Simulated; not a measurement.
# Slab bands of 1T-BiTeI, 2 layers

Aim: the slab bands of 1T-BiTeI, 2 layers, with their weight on the outer layers.

Method: plane-wave DFT, PBE-D3(BJ), built-in PAW, in the first sound run; inputs show where later runs differ.

## (1) Starting point

The cell holds 6 atoms: 2 I, 2 Bi and 2 Te. Its edges and angles: a = 4.377 Å, b = 4.377 Å, c = 50.551 Å, α = 90.0°, β = 90.0°, γ = 120.0°. Vacuum lies along c.

## (2) Relaxation

The starting cell is a guess, so the in-plane lattice and the atoms are relaxed first, with the slab cut off from its images along the normal.

Input file input.yaml:

```yaml
crystal:
  lattice:
    - [4.37725, 0.0, 0.0]
    - [-2.188625, 3.7908096987, 0.0]
    - [0.0, 0.0, 50.5512962755]
  atoms:
    - { symbol: I, position: [0.6666666667, 0.3333333333, 0.4035504824] }
    - { symbol: Bi, position: [0.0, 0.0, 0.4368841988] }
    - { symbol: Te, position: [0.3333333333, 0.6666666667, 0.4673598874] }
    - { symbol: I, position: [0.6666666667, 0.3333333333, 0.5326401126] }
    - { symbol: Bi, position: [0.0, 0.0, 0.5659738289] }
    - { symbol: Te, position: [0.3333333333, 0.6666666667, 0.5964495176] }
  periodic: [true, true, false]
kpoints:
  mp_grid: { grid: [12, 12, 1] }
hamiltonian:
  xc: pbe
  dispersion: d3bj
scf:
  occupations: { method: fermi_dirac, width: 0.1 }
  convergence: { dr2_threshold: 1.0e-09 }
relax:
  f_tol: 0.01
  max_steps: 60
  cell: {}
output:
  write_potential: true
  write_density: true
  volumetric_format: npy
```

Started as:

```bash
dft run input.yaml --threads 4 --pin off --max-ram 6144MiB --backend cpu --events-out ev --progress --plain --runs-dir out
```

Numbers of over 12 decimals in the logs are rounded to 6 here.

Output:

```text
Warning: relax.cell: scf.convergence.dr2_threshold = 1e-9 eV is looser than the 1.53801312983e-10 eV advised for a relaxation that steers and ends on the stress (1e-10 eV for each atom of the cell: 6, times the square of relax.cell.stress_2d_tol = 0.05 N/m over 19.8 Å (the atoms' height at the walk's start and 5 Å past either face), 2.531e-2 GPa, over a crystal's default 0.05). What an SCF threshold leaves in a stress goes as its square root, and in the free energy as the threshold itself, and one threshold admits the most on a small cell: [figures from the program's tests cut] Set scf.convergence.dr2_threshold to 1.53801312983e-10 eV or tighter. [rest of the remark cut]
Engine: dft, aarch64-unknown-linux-gnu
Pseudopotentials: kind: paw
Pseudopotential: I, paw, valence charge 17, recommended cutoff 420 eV (normal), I.paw
Pseudopotential: Bi, paw, valence charge 15, recommended cutoff 420 eV (normal), Bi.paw
Pseudopotential: Te, paw, valence charge 16, recommended cutoff 420 eV (normal), Te.paw
Functional definition: PBE
  parameter kappa = 0.804
  parameter beta = 0.066725
  exchange = pbe_x(kappa = kappa, mu = beta*pi^2/3)
  correlation = pbe_c(beta = beta)
Crystal: 6 atoms, lattice volume = 838.814 Å³
Basis set: ecut = 420 eV, 16555 PW (Γ), exchange–correlation on 60×60×720 points (8 copies of the dense FFT grid, shifted against one another)
Bands: 58, of which v1, the nominal top of the filled ones, is band 48 counted from 1 (47 counted from 0)
Symmetry: 6 space group operations
Space group: P3m1 (ITA 156), of the structure as read, at distance tolerance 9.4e-5 Å
k-points: 19 of 144 (time reversal used)
Non-local potential: I, projectors of the file, l = 0: 2, l = 1: 2, l = 2: 2, l = 3: 2
Non-local potential: Bi, projectors of the file, l = 0: 2, l = 1: 2, l = 2: 2, l = 3: 2
Non-local potential: Te, projectors of the file, l = 0: 2, l = 1: 2, l = 2: 2, l = 3: 2
PAW form: soft (Blöchl's): semilocal exchange-correlation on the pseudo side does not see the compensation charge
PAW one-centre angular grid: I, 590 points (default); XC on 64 Gauss nodes
PAW one-centre angular grid: Bi, 590 points (default); XC on 64 Gauss nodes
PAW one-centre angular grid: Te, 590 points (default); XC on 64 Gauss nodes
Initial density: superposition of atomic densities (neutral atoms: chi_scale 0, normalization atom), corrected by the library's trained network
Initial wavefunctions: pseudopotential atomic-orbital guess
Functional: x = pbe(κ = 0.804, μ = 0.219515), c = pbe(β = 0.066725)
SCF iter   1: F=—  HF=-53782.107556 eV  |F-HF|=—  |Δ(HF+E_count)|=         —  Δρ=1.20e-3  dr2=3.84e-1  ethr=1.77e-3  ⟨swp⟩=19.8  Hψ=7552  notcnv=0
preconditioner: auto → Resta (q_TF=auto, 1.901 Å⁻¹)  ε∞=1.7  [insulator: Δε(μ)=0.743 eV  Ē_g=9.262 eV  σ=0.100 eV  W_gap=0.87  n_scr=120 (ndim 8)  ℏωp=7.7 eV  f_vac=0.733  D(μ)=0.04/eV (n_scr^D=0)  ε∞_Penn≈1.7  vacuum switching on, ρ_ref=6.2e-3 e/Å³]
SCF iter   2: F=—  HF=-53782.272611 eV  |F-HF|=—  |Δ(HF+E_count)|=   1.65e-1  Δρ=3.82e-3  dr2=2.63e0  ethr=4.00e-4  ⟨swp⟩=6.1  Hψ=2515  notcnv=0  defer=34  recentre
preconditioner: auto → LDOS  [insulator: Δε(μ)=0.361 eV  Ē_g=9.207 eV  σ=0.100 eV  W_gap=0.68  n_scr=120 (ndim 8)  ℏωp=7.7 eV  f_vac=0.732  D(μ)=0.49/eV (n_scr^D=4)  ε∞_Penn≈1.7  β→1.0]
SCF iter   3: F=—  HF=-53782.077971 eV  |F-HF|=—  |Δ(HF+E_count)|=   1.95e-1  Δρ=4.91e-4  dr2=5.52e-2  ethr=4.00e-4  ⟨swp⟩=5.5  Hψ=2684  notcnv=0  defer=27
SCF iter   4: F=—  HF=-53782.074161 eV  |F-HF|=—  |Δ(HF+E_count)|=   3.81e-3  Δρ=2.46e-4  dr2=5.72e-3  ethr=5.75e-5  ⟨swp⟩=2.2  Hψ=1544  notcnv=0  defer=27
SCF iter   5: F=—  HF=-53782.074084 eV  |F-HF|=—  |Δ(HF+E_count)|=   7.77e-5  Δρ=2.10e-4  dr2=4.15e-3  ethr=5.96e-6  ⟨swp⟩=2.5  Hψ=1539  notcnv=0  defer=27
SCF iter   6: F=—  HF=-53782.073731 eV  |F-HF|=—  |Δ(HF+E_count)|=   3.53e-4  Δρ=1.14e-4  dr2=1.26e-4  ethr=4.33e-6  ⟨swp⟩=1.8  Hψ=1198  notcnv=0  defer=27
SCF iter   7: F=—  HF=-53782.073822 eV  |F-HF|=—  |Δ(HF+E_count)|=   9.13e-5  Δρ=6.49e-5  dr2=6.24e-5  ethr=1.32e-7  ⟨swp⟩=3.0  Hψ=2391  notcnv=0  defer=27
SCF iter   8: F=—  HF=-53782.073825 eV  |F-HF|=—  |Δ(HF+E_count)|=   3.06e-6  Δρ=3.10e-5  dr2=2.20e-5  ethr=6.50e-8  ⟨swp⟩=2.2  Hψ=1836  notcnv=0  defer=27
SCF iter   9: F=—  HF=-53782.073820 eV  |F-HF|=—  |Δ(HF+E_count)|=   5.74e-6  Δρ=1.33e-5  dr2=2.91e-6  ethr=2.29e-8  ⟨swp⟩=3.0  Hψ=2184  notcnv=0  defer=27
SCF iter  10: F=—  HF=-53782.073971 eV  |F-HF|=—  |Δ(HF+E_count)|=   1.51e-4  Δρ=3.67e-6  dr2=2.60e-7  ethr=3.04e-9  ⟨swp⟩=3.0  Hψ=2313  notcnv=0  defer=27
SCF iter  11: F=—  HF=-53782.073971 eV  |F-HF|=—  |Δ(HF+E_count)|=   3.23e-8  Δρ=9.44e-7  dr2=1.05e-8  ethr=2.71e-10  ⟨swp⟩=3.0  Hψ=2123  notcnv=0  defer=27
SCF iter  12: F=-53782.073971 eV  HF=-53782.073971 eV  |F-HF|=3.62e-9  |Δ(HF+E_count)|=  4.66e-10  Δρ=3.33e-7  dr2=7.24e-10  ethr=1.04e-12  ⟨swp⟩=10.0  Hψ=9251  notcnv=0
SCF 1 converged in 12 iterations: F = -53782.073971 eV  dr2 = 7.24e-10
  greatest PAW one-centre occupation: 0.999 electrons in one spin orbital (limit 2), on the I atom at site 3 (counted from 0), in its partial waves of l = 2
relax step   1: F+E_penalty+E_count = -53782.07397085 eV  Δ(F+E_penalty+E_count) = +0.000e0 eV  max|allowed force component| = 1.884e0 eV/Å  Δτ_max = 0.0000 Å  P = +7.213 N/m  Ω = 838.814 Å³  fix = [c, alpha, beta]  reactions: c +0.000 N/m  (12 SCF iters, accepted)
Crystal: 6 atoms, lattice volume = 850.381 Å³
Basis set: ecut = 420 eV, 16747 PW (Γ), exchange–correlation on 60×60×720 points (8 copies of the dense FFT grid, shifted against one another)
Initial density: handed on by an earlier stage of this run
Initial wavefunctions: those handed on with the density
iter 1 solved again at ethr=3.37e-4 eV; its pass at ethr=3.10e-3 eV (dr2=3.24e-1 eV) is discarded
SCF iter   1: F=—  HF=-53782.888047 eV  |F-HF|=—  |Δ(HF+E_count)|=         —  Δρ=2.56e-3  dr2=3.27e-1  ethr=3.37e-4  ⟨swp⟩=2.0  Hψ=6612  notcnv=0
preconditioner: auto → Resta (q_TF=auto, 1.897 Å⁻¹)  ε∞=1.7  [insulator: Δε(μ)=1.105 eV  Ē_g=8.958 eV  σ=0.100 eV  W_gap=0.98  n_scr=120 (ndim 8)  ℏωp=7.6 eV  f_vac=0.726  D(μ)=0.01/eV (n_scr^D=0)  ε∞_Penn≈1.7  vacuum switching on, ρ_ref=5.8e-3 e/Å³]
SCF iter   2: F=—  HF=-53783.037025 eV  |F-HF|=—  |Δ(HF+E_count)|=   1.49e-1  Δρ=3.72e-3  dr2=2.57e0  ethr=3.37e-4  ⟨swp⟩=6.5  Hψ=3243  notcnv=0  defer=15  recentre
preconditioner: auto → LDOS  [insulator: Δε(μ)=0.586 eV  Ē_g=8.796 eV  σ=0.100 eV  W_gap=0.84  n_scr=120 (ndim 8)  ℏωp=7.6 eV  f_vac=0.726  D(μ)=0.12/eV (n_scr^D=2)  ε∞_Penn≈1.8  β→1.0]
[...]
SCF iter  11: F=—  HF=-53782.951375 eV  |F-HF|=—  |Δ(HF+E_count)|=   4.89e-8  Δρ=5.57e-7  dr2=4.25e-9  ethr=2.46e-11  ⟨swp⟩=3.1  Hψ=2298  notcnv=0  defer=13
SCF iter  12: F=—  HF=-53782.951375 eV  |F-HF|=—  |Δ(HF+E_count)|=   1.37e-9  Δρ=1.91e-7  dr2=1.84e-9  ethr=1.04e-12  ⟨swp⟩=12.0  Hψ=8173  notcnv=0
SCF iter  13: F=-53782.951375 eV  HF=-53782.951375 eV  |F-HF|=5.24e-10  |Δ(HF+E_count)|=  9.60e-10  Δρ=1.02e-7  dr2=4.99e-10  ethr=1.04e-12  ⟨swp⟩=10.0  Hψ=6421  notcnv=0
SCF 3 converged in 13 iterations: F = -53782.951375 eV  dr2 = 4.99e-10
relax step   3: F+E_penalty+E_count = -53782.95137473 eV  Δ(F+E_penalty+E_count) = -9.565e-2 eV  max|allowed force component| = 1.351e-1 eV/Å  Δτ_max = 0.1984 Å  P = -0.172 N/m  Ω = 837.243 Å³  energy of the carried Pulay correction = +6.611e-5 eV  fix = [c, alpha, beta]  reactions: c -0.000 N/m  (13 SCF iters, accepted)
[...]
relax step   4: F+E_penalty+E_count = -53782.96100108 eV  Δ(F+E_penalty+E_count) = -9.626e-3 eV  max|allowed force component| = 3.147e-2 eV/Å  Δτ_max = 0.0971 Å  P = -0.182 N/m  Ω = 828.813 Å³  energy of the carried Pulay correction = +4.229e-4 eV  fix = [c, alpha, beta]  reactions: c -0.000 N/m  (12 SCF iters, accepted)
[...]
relax step   5: F+E_penalty+E_count = -53782.96158625 eV  Δ(F+E_penalty+E_count) = -5.852e-4 eV  max|allowed force component| = 1.064e-2 eV/Å  Δτ_max = 0.0180 Å  P = -0.068 N/m  Ω = 826.524 Å³  energy of the carried Pulay correction = +5.204e-4 eV  fix = [c, alpha, beta]  reactions: c -0.000 N/m  (10 SCF iters, accepted)
[...]
relax step   6: F+E_penalty+E_count = -53782.96167682 eV  Δ(F+E_penalty+E_count) = -9.057e-5 eV  max|allowed force component| = 1.642e-3 eV/Å  Δτ_max = 0.0030 Å  P = +0.003 N/m  Ω = 825.565 Å³  energy of the carried Pulay correction = +5.613e-4 eV  fix = [c, alpha, beta]  reactions: c +0.000 N/m  (8 SCF iters, accepted)
Initial wavefunctions: pseudopotential atomic-orbital guess (no wavefunctions were taken with the density)
iter 1 solved again at ethr=3.09e-6 eV; its pass at ethr=3.10e-3 eV (dr2=2.96e-3 eV) is discarded
SCF iter   1: F=—  HF=-53782.960993 eV  |F-HF|=—  |Δ(HF+E_count)|=         —  Δρ=9.09e-6  dr2=1.64e-7  ethr=3.09e-6  ⟨swp⟩=4.5  Hψ=10159  notcnv=0
eigensolver tolerance schedule: the retry pair's looser diagonalisation over-reported the residual by 18080.70 of it (diagonalisation noise at an unbounded share of the residual, at the tolerance the schedule requests for it); recorded, not acted on — ethr = c·dr2/N_el stays at c = 1.0e-1
preconditioner: auto → Resta (q_TF=auto, 1.906 Å⁻¹)  ε∞=1.8  [insulator: Δε(μ)=1.235 eV  Ē_g=8.813 eV  σ=0.100 eV  W_gap=0.99  n_scr=120 (ndim 8)  ℏωp=7.8 eV  f_vac=0.714  D(μ)=0.00/eV (n_scr^D=0)  ε∞_Penn≈1.8  vacuum switching on, ρ_ref=5.6e-3 e/Å³]
SCF iter   2: F=—  HF=-53782.961151 eV  |F-HF|=—  |Δ(HF+E_count)|=   1.58e-4  Δρ=4.22e-6  dr2=5.15e-8  ethr=1.71e-10  ⟨swp⟩=5.9  Hψ=4247  notcnv=0
SCF iter   3: F=—  HF=-53782.961151 eV  |F-HF|=—  |Δ(HF+E_count)|=   2.52e-8  Δρ=1.91e-6  dr2=1.57e-7  ethr=5.37e-11  ⟨swp⟩=2.9  Hψ=2154  notcnv=0
SCF iter   4: F=—  HF=-53782.961151 eV  |F-HF|=—  |Δ(HF+E_count)|=   2.85e-8  Δρ=1.73e-6  dr2=4.51e-7  ethr=5.37e-11  ⟨swp⟩=3.0  Hψ=1934  notcnv=0  recentre
SCF iter   5: F=—  HF=-53782.961151 eV  |F-HF|=—  |Δ(HF+E_count)|=   3.22e-8  Δρ=4.87e-7  dr2=7.08e-9  ethr=5.37e-11  ⟨swp⟩=2.4  Hψ=1368  notcnv=0
SCF iter   6: F=—  HF=-53782.961151 eV  |F-HF|=—  |Δ(HF+E_count)|=  2.33e-10  Δρ=3.62e-7  dr2=4.06e-9  ethr=7.37e-12  ⟨swp⟩=2.2  Hψ=1432  notcnv=0
SCF iter   7: F=-53782.961151 eV  HF=-53782.961151 eV  |F-HF|=1.09e-9  |Δ(HF+E_count)|=  2.04e-10  Δρ=1.98e-7  dr2=5.14e-10  ethr=1.04e-12  ⟨swp⟩=18.4  Hψ=8585  notcnv=0
SCF 7 converged in 7 iterations: F = -53782.961151 eV  dr2 = 5.14e-10
relax step   7: F+E_penalty+E_count = -53782.96115120 eV  Δ(F+E_penalty+E_count) = +5.256e-4 eV  max|allowed force component| = 1.662e-3 eV/Å  Δτ_max = 0.0000 Å  P = +0.002 N/m  Ω = 825.565 Å³  fix = [c, alpha, beta]  reactions: c +0.000 N/m  stress off target by 1.55e-3 N/m on what of the cell is left free  SCF on the basis re-selected at this cell (its energy is not comparable with the rows above)  (7 SCF iters)
basis re-selected at this cell: Δ(F+E_penalty+E_count) = +5.256e-4 eV, ΔP = -0.002 N/m vs the last step (what re-selecting the basis moved, of the pressure what is left beyond the Pulay correction that the steps carried, after the strain that the cell walked since its last selection, with what the two solves' SCF thresholds leave and, on support functions, any second-order correction that the steps lacked; it is no m [...]
WARN: The output density's exchange-correlation potential varies sharply where the density is thin. Do not read a vacuum level from v_tot or v_xc, or from such a field of the output density. On a cell that repeats whose density bears no net charge and no dipole along the vacuum's axis use v_es (v_loc + v_h of the components); under efield.dipole_correction with no amplitude use v_es + v_field, which holds any externa [...]
SCF converged after 7 iterations
Free energy (F): -53782.961151 eV
Harris-Foulkes:  -53782.961151 eV  (|F-HF|=1.09e-9)
Internal energy: -53782.960788 eV  (E = F + TS)
E sigma→0 (E₀):  -53782.960970 eV
Entropy (-TS):   -0.000363 eV (-0.061 meV/atom)
Fermi energy:    -4.755584 eV
--- Per-component energies (eV) ---
  E_band       = -2768.128519
  E_kinetic    = 1339.816256
  E_local      = -430519.944973  (includes V_loc(G=0)·N_el)
  E_nonlocal   = 320.174813
  E_hartree    = 214504.083738
  E_xc         = -807.690405
  E_vxc        = -753.836953  (∫ρ·V_xc dr)
  E_paw        = -40281.296306  (= ΣΔE_a)
  E_vpaw       = -2162.496925  (= ΣTr[D̂ρ^β])
  E_aug_tail   = -0.001250  (compensation charges beyond the density's cutoff)
  E_ewald      = 201663.866915
  E_disp       = -1.969576  (pairwise vdW)
  E_smearing   = -0.000363  (= −TS)
  E_closure    = -0.000000  (closes the sum)
  Σ components = -53782.961151   (vs F -53782.961151, Δ=0.00e0)
--- Forces (eV/Å), atoms counted from 1 ---
  atom   1  I      0.00000000     0.00000000    -0.00133782
  atom   2  Bi     0.00000000     0.00000000     0.00094300
  atom   3  Te     0.00000000    -0.00000000    -0.00002261
  atom   4  I      0.00000000     0.00000000    -0.00166156
  atom   5  Bi     0.00000000     0.00000000     0.00137456
  atom   6  Te     0.00000000    -0.00000000     0.00070542
  max |Σ_I F_I| component: 1.00e-6 eV/Å
--- 2D stress c σ (N/m, compression-positive) ---
        0.001547      -0.000000       0.000000
       -0.000000       0.001547      -0.000000
        0.000000      -0.000000       0.000000
  P = ½ c Tr σ = 0.0015 N/m
--- Band table (eV; the first three rows and the last of 19) ---
  k-point 0: bands = [... 44 lower, -6.3539, -5.9335, -5.9335, -5.6580, -4.2402, -3.8518, -3.6825, -3.6825, ... 6 higher]
  k-point 1: bands = [... 44 lower, -6.3142, -5.9814, -5.9349, -5.4913, -4.0579, -3.6784, -3.5727, -3.5154, ... 6 higher]
  k-point 2: bands = [... 44 lower, -6.4042, -6.0051, -5.9767, -5.5476, -3.9289, -3.4024, -3.3211, -3.0925, ... 6 higher]
  k-point 18: bands = [... 44 lower, -6.6818, -6.6472, -6.5081, -6.0466, -3.3053, -2.7805, -2.4259, -2.3860, ... 6 higher]
  the weakly bound empty levels are not read free of the cell's end (no_gap_told)
--- Relaxed structure (6 steps of the walk, 6 accepted, 1 SCFs on fresh bases) ---
  F+E_penalty+E_count = -53782.96115120 eV   max|allowed force component| = 1.662e-3 eV/Å   (the final SCF, on the basis selected at the relaxed cell)
  cell:  # Å, volume = 825.5653 Å³
    - [4.342544, 0, 0]
    - [-2.171272, 3.760754, 0]
    - [0, 0, 50.5512962755]
  atoms:
    - { symbol: I, position: [0.666667, 0.333333, 0.393545] }
    - { symbol: Bi, position: [0, 0, 0.434746] }
    - { symbol: Te, position: [0.333333, 0.666667, 0.468967] }
    - { symbol: I, position: [0.666667, 0.333333, 0.529689] }
    - { symbol: Bi, position: [0, 0, 0.570863] }
    - { symbol: Te, position: [0.333333, 0.666667, 0.605048] }
```

The job ended after 3.2 min (4 threads of Arm Neoverse V2, shared host; peak memory 1.8 GiB; 13 min of CPU time).

Step by step:

| step | energy less that of the first step (eV) | largest force component (eV/Å) | volume (Å³) |
| --- | --- | --- | --- |
| 1 | 0.0000 | 1.8837 | 838.81 |
| 2 | -0.7818 | 0.5765 | 850.38 |
| 3 | -0.8774 | 0.1351 | 837.24 |
| 4 | -0.8870 | 0.0315 | 828.81 |
| 5 | -0.8876 | 0.0106 | 826.52 |
| 6 | -0.8877 | 0.0016 | 825.57 |
| 7* | -0.8872 | 0.0017 | 825.57 |

Relaxation steps marked * repeat the geometry before them on a plane-wave basis chosen anew for their cell, so energy and pressure can jump there.

Forces are held to the 6 operations that the run works with; a distortion that breaks them can't arise in this run.

| cell as run | before | after | change |
| --- | --- | --- | --- |
| a (Å) | 4.377 | 4.343 | -0.8 % |
| b (Å) | 4.377 | 4.343 | -0.8 % |

The atoms that moved most (Å, along periodic axes as changes of fractional coordinates times the final cell, across vacuum about the mean position):

| atom | dx | dy | dz | length |
| --- | --- | --- | --- | --- |
| I1 | 0.000 | 0.000 | -0.506 | 0.506 |
| Te6 | 0.000 | 0.000 | 0.435 | 0.435 |
| Bi5 | 0.000 | 0.000 | 0.247 | 0.247 |
| I4 | 0.000 | 0.000 | -0.149 | 0.149 |
| Bi2 | 0.000 | 0.000 | -0.108 | 0.108 |
| Te3 | 0.000 | 0.000 | 0.081 | 0.081 |

The relaxed structure:

```xyz
6
Lattice="4.3425 0.0000 0.0000 -2.1713 3.7608 0.0000 0.0000 0.0000 50.5513" Properties=species:S:1:pos:R:3
I     2.1713    1.2536   19.8942
Bi    0.0000    0.0000   21.9770
Te    0.0000    2.5072   23.7069
I     2.1713    1.2536   26.7765
Bi    0.0000    0.0000   28.8579
Te    0.0000    2.5072   30.5860
```

Numbers from this step:

```yaml
energy_at_zero_smearing: -53782.9610 eV
```

The lattice constant a goes from 4.377 to 4.343 Å.

[end of part 1 of 3]

[Logs are printed without paths, hosts, clocks, repeated set-up lines and the standing remarks that a program may print on its own settings, such as how far it seeks lower states.]

[Hosts, paths, dates, database ids (printed as entryN), source tags and the programs' standing remarks are cut or masked in the printed files.]

[Maps of the electrostatic potential energy from the program leave out the sawtooth potential of an applied field or a dipole correction, so their vacuum need not be flat; planar profiles and work functions include it.]
